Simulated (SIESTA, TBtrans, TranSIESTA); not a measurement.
# 11 atomic layers of Ge(001), Ge-terminated, between Pd(100) leads (relaxed at zero bias, lead layers held): electron transport, part 3 of 3

A study of how the conductance of 11 atomic layers of Ge(001), Ge-terminated, between Pd(100) leads (relaxed at zero bias, lead layers held) changes with the level of theory. The current runs along the third cell vector; the first and last atoms are layers of the leads.

SIESTA 5.4.2, TranSIESTA 5.4.2 and TBtrans 5.4.2; PBE, numerical atomic orbitals (DZP), PseudoDojo norm-conserving files converted to PSML; other levels are named step by step (the session's first sound run).

So far, conductance (G₀): step 6 (T(E) at 0 V) 0.176; step 8 (case basis SZP, periodic cell) 0.165; step 10 (LDA PseudoDojo norm-conserving, case functional LDA, periodic …) 0.202.

In doubt: a PseudoDojo file used here is known to give poor structures and forces (steps 11, 12), which bears on pressures, cells, forces and phonons.

### Step 11. The junction at zero bias

This step: PBE, numerical atomic orbitals (DZP), PseudoDojo norm-conserving files converted to PSML; periodic run of the junction (SIESTA 5.4.2).

 The transverse mesh named in this case acts in the transmission step alone.

Contents of DEV.fdf:

```
SystemLabel DEV
NumberOfAtoms 37
NumberOfSpecies 2
%block ChemicalSpeciesLabel
  1 46 Pd
  2 32 Ge
%endblock ChemicalSpeciesLabel
LatticeConstant 1.0 Ang
%block LatticeVectors
  3.940000 0.000000 0.000000
  0.000000 3.940000 0.000000
  0.000000 0.000000 42.067438
%endblock LatticeVectors
AtomicCoordinatesFormat Ang
%block AtomicCoordinatesAndAtomicSpecies
  0.000000 0.000000 0.985000 1
  1.970000 1.970000 0.985000 1
  1.970000 0.000000 2.955000 1
  0.000000 1.970000 2.955000 1
  0.000000 0.000000 4.925000 1
  1.970000 1.970000 4.925000 1
  1.970000 0.000000 6.895000 1
  0.000000 1.970000 6.895000 1
  0.000000 -0.000000 8.883955 1
  1.970000 1.970000 8.860798 1
  1.970000 0.000000 10.833000 1
  0.000000 1.970000 10.911471 1
  -0.000000 0.000000 12.451842 2
  1.970000 -0.000000 14.116220 2
  1.970000 1.970000 15.603655 2
  -0.000000 1.970000 17.106105 2
  -0.000000 -0.000000 18.575736 2
  1.970000 0.000000 20.048583 2
  1.970000 1.970000 21.521584 2
  0.000000 1.970000 22.991274 2
  -0.000000 0.000000 24.494014 2
  1.970000 0.000000 25.982115 2
  1.970000 1.970000 27.645747 2
  1.970000 0.000000 29.266254 1
  -0.000000 1.970000 29.187688 1
  0.000000 0.000000 31.239906 1
  1.970000 1.970000 31.216229 1
  1.970000 0.000000 33.196864 1
  -0.000000 1.970000 33.211734 1
  0.000000 0.000000 35.172438 1
  1.970000 1.970000 35.172438 1
  1.970000 0.000000 37.142438 1
  0.000000 1.970000 37.142438 1
  0.000000 0.000000 39.112438 1
  1.970000 1.970000 39.112438 1
  1.970000 0.000000 41.082438 1
  0.000000 1.970000 41.082438 1
%endblock AtomicCoordinatesAndAtomicSpecies
XC.Functional GGA
XC.Authors PBE
PAO.BasisSize DZP
PAO.EnergyShift 0.01 Ry
PAO.SplitNorm 0.15
Mesh.Cutoff 300 Ry
ElectronicTemperature 300 K
Spin non-polarized
MaxSCFIterations 200
SCF.MustConverge true
SCF.DM.Tolerance 0.0001
SCF.H.Tolerance 0.001 eV
SCF.Mixer.Method Pulay
SCF.Mixer.Weight 0.05
SCF.Mixer.History 10
WriteMullikenPop 1
%block kgrid.MonkhorstPack
  8 0 0 0.0
  0 8 0 0.0
  0 0 2 0.0
%endblock kgrid.MonkhorstPack
%block TS.Elecs
  Left
  Right
%endblock TS.Elecs
%block TS.Elec.Left
  HS ELEC.TSHS
  DM-init bulk
  chemical-potential Left
  semi-inf-direction -A3
  electrode-position 1
  bulk true
  Eta 0.0001 eV
  Out-of-core false
  tbt.Out-of-core false
%endblock TS.Elec.Left
%block TS.Elec.Right
  HS ELEC.TSHS
  DM-init bulk
  chemical-potential Right
  semi-inf-direction +A3
  electrode-position end -1
  bulk true
  Eta 0.0001 eV
  Out-of-core false
  tbt.Out-of-core false
%endblock TS.Elec.Right
%block TS.ChemPots
  Left
  Right
%endblock TS.ChemPots
%block TS.ChemPot.Left
  mu V/2
  contour.eq
    begin
      C-Left
      T-Left
    end
%endblock TS.ChemPot.Left
%block TS.Contour.C-Left
  part circle
  from -110.0 eV + V/2 to -10 kT + V/2
  points 40
  method g-legendre
%endblock TS.Contour.C-Left
%block TS.Contour.T-Left
  part tail
  from prev to inf
  points 10
  method g-fermi
%endblock TS.Contour.T-Left
%block TS.ChemPot.Right
  mu -V/2
  contour.eq
    begin
      C-Right
      T-Right
    end
%endblock TS.ChemPot.Right
%block TS.Contour.C-Right
  part circle
  from -110.0 eV - V/2 to -10 kT - V/2
  points 40
  method g-legendre
%endblock TS.Contour.C-Right
%block TS.Contour.T-Right
  part tail
  from prev to inf
  points 10
  method g-fermi
%endblock TS.Contour.T-Right
TS.Elecs.Neglect.Principal true
TS.Contours.Eq.Pole 2.5 eV
%block TS.Contours.nEq
  neq
%endblock TS.Contours.nEq
%block TS.Contour.nEq.neq
  part line
  from -|V|/2 - 5 kT to |V|/2 + 5 kT
  delta 0.02 eV
  method mid-rule
%endblock TS.Contour.nEq.neq
Diag.ParallelOverK true
SaveElectrostaticPotential true
DM.UseSaveDM true
SolutionMethod diagon
TS.HS.Save true
```

Launch:

```
OMP_NUM_THREADS=1 mpirun -n 4 siesta DEV.fdf > dense.scf0.out
```

Elapsed: 16 min, on 4 MPI ranks of Arm Neoverse V1, shared host; peak memory 1.7 GiB.

Counted from each run's Fermi level, the end layer's on-site energies lie 0.011 eV from those of the bulk electrode, a small step on average.

### Step 12. T(E) at 0 V (run 4)

This step: PBE, numerical atomic orbitals (DZP), PseudoDojo norm-conserving files converted to PSML; Hamiltonian of the periodic cell between leads' self-energies (TBtrans 5.4.2).

Contents of TBT.fdf:

```
TS.Voltage 0 eV
TBT.HS DEV.TSHS
%block TBT.k
  28 0 0 0.0
  0 28 0 0.0
  0 0 1 0.0
%endblock TBT.k
%block TBT.Contour.line
  from -0.62 eV to 0.62 eV
  delta 0.04 eV
  method mid-rule
%endblock TBT.Contour.line
TBT.T.Bulk true
TBT.DOS.Gf true
TBT.T.Eig 0
TBT.Elecs.Eta 0.0001 eV
%include DEV.fdf
```

Launch:

```
OMP_NUM_THREADS=1 mpirun -n 4 tbtrans TBT.fdf > dense.tbt0.out
```

Run time: 21 min. Hardware: 4 MPI ranks; peak memory 0.25 GiB.

One spin. Transmission against energy, zero at the Fermi level:

```csv
energy (eV),transmission
-0.600,0.219
-0.560,0.210
-0.520,0.208
-0.480,0.215
-0.440,0.218
-0.400,0.210
-0.360,0.218
-0.320,0.206
-0.280,0.213
-0.240,0.204
-0.200,0.209
-0.160,0.195
-0.120,0.199
-0.080,0.187
-0.040,0.169
0.000,0.155
0.040,0.142
0.080,0.141
0.120,0.132
0.160,0.120
0.200,0.110
0.240,0.0982
0.280,0.114
0.320,0.0891
0.360,0.0751
0.400,0.0773
0.440,0.0900
0.480,0.0941
0.520,0.0982
0.560,0.105
0.600,0.112
```

The conductance is 0.157 G0, 11 % under that of the case periodic cell. The thermopower is positive, since T(E) falls through the Fermi level. The layers next to the electrodes carry up to 21 times the density of states of their neighbours, as a mean over the energy window, which a clean join to the bulk electrodes would not give, so these densities of states aren't the junction's own. In two junctions of this kind that were run again with their own Hamiltonian in the electrode layers, the excess vanished and the conductance moved by 4 and 5 % (one of them with a smaller broadening too); single k-points can move more. Per area that is a resistance of 0.0128 Ω µm².

### Step 13. Levels compared

This step: transmission of one junction over levels of basis, functional and code, with cost (SIESTA post-processed).

The levels are set side by side. They share one geometry, unless a row names other leads, so they differ by the settings that each row names.

Times from shared hosts; unsound rungs are left out. Ladder, by row:

```csv
level,program,"T at E_F, sum over listed spins",conductance (G0),r.m.s. of T(E) from the first row,"core-minutes, all zero-bias steps"
periodic cell,TBtrans,0.1796,0.1757,0,84.53
"basis SZP, periodic cell",TBtrans,0.167,0.1651,0.01339,35.55
"functional LDA, periodic cell",TBtrans,0.207,0.2016,0.01979,82.91
"periodic cell, transverse k mesh 28×28",TBtrans,0.1554,0.1569,0.01394,146.9
```

1e-10 stands for smaller values and for energies where a level's lead has no channel. Table of transmission by energy, zero at the Fermi level:

```csv
energy (eV),periodic cell,"basis SZP, periodic cell","functional LDA, periodic cell","periodic cell, transverse k mesh …"
-0.600,0.214,0.199,0.221,0.219
-0.560,0.215,0.210,0.227,0.210
-0.520,0.200,0.188,0.220,0.208
-0.440,0.206,0.197,0.205,0.218
-0.400,0.200,0.195,0.200,0.210
-0.360,0.197,0.194,0.231,0.218
-0.320,0.193,0.185,0.210,0.206
-0.280,0.214,0.202,0.235,0.213
-0.200,0.193,0.184,0.210,0.209
-0.160,0.186,0.179,0.201,0.195
-0.120,0.205,0.189,0.218,0.199
-0.080,0.206,0.178,0.223,0.187
-0.040,0.182,0.171,0.212,0.169
0.000,0.180,0.167,0.207,0.155
0.040,0.158,0.157,0.184,0.142
0.080,0.163,0.153,0.188,0.141
0.120,0.154,0.131,0.166,0.132
0.160,0.127,0.106,0.135,0.120
0.200,0.101,0.102,0.0910,0.110
0.280,0.0834,0.0841,0.0951,0.114
0.320,0.0865,0.0817,0.0961,0.0891
0.360,0.0748,0.0702,0.102,0.0751
0.400,0.0730,0.0751,0.0900,0.0773
0.440,0.0761,0.0784,0.109,0.0900
0.520,0.103,0.0889,0.136,0.0982
0.560,0.119,0.0908,0.135,0.105
0.600,0.116,0.0883,0.125,0.112
```

### Step 14. What came out

| Property | Result |
| --- | --- |
| conductance, periodic cell | 0.176 G₀ |
| conductance, basis SZP, periodic cell | 0.165 G₀ |
| conductance, functional LDA, periodic cell | 0.202 G₀ |
| conductance, periodic cell, transverse k mesh 28×28 | 0.157 G₀ |
| largest force component left on a free atom in the relaxation shown, at its settings | 0.0632 eV/Å |

The conductance is 0.176 G0 by periodic cell and spans 0.157 (periodic cell, transverse k mesh 28×28) to 0.202 G0 (functional LDA, periodic cell) over the 4 levels of the ladder counted here; side tests aren't counted. So the choice matters moderately. In the case periodic cell the junction passes 5.5 % of what the lead's channels allow. Among rungs that give a conductance the cost spans 36 to 147 core-minutes on shared hosts, where costs within about 30 % count as alike and the number of cycles enters too; among the ladder's rungs the cheapest within 10 % of the conductance by periodic cell is basis SZP, periodic cell, a match at the Fermi level that need not hold over the whole curve. In the case periodic cell T(E) doesn't run one way near the Fermi level; it lies from 0.16 to 0.21 within 0.08 eV. T(E) is not on one transverse mesh throughout (14×14 and 28×28), so differences between cases hold the meshes' errors too. The join to the bulk electrodes is poor in 3 of the transmission runs shown, as the density of states beside them shows, so differences of a few per cent between cases aren't significant. The barrier is strained to the lead's lattice, with one termination and registry; semilocal functionals give it too small a gap. Of the session's 16 records, 4 are not shown: repeated electrode runs and relaxations, cycles of the same form as earlier ones, some side tests of settings, or summaries that rest on unsound runs.

[Logs are printed without paths, hosts, clocks, repeated set-up lines and the standing remarks that a program may print on its own settings, such as how far it seeks lower states.]

[Hosts, paths, dates, database ids (printed as entryN), source tags and the programs' standing remarks are cut or masked in the printed files.]
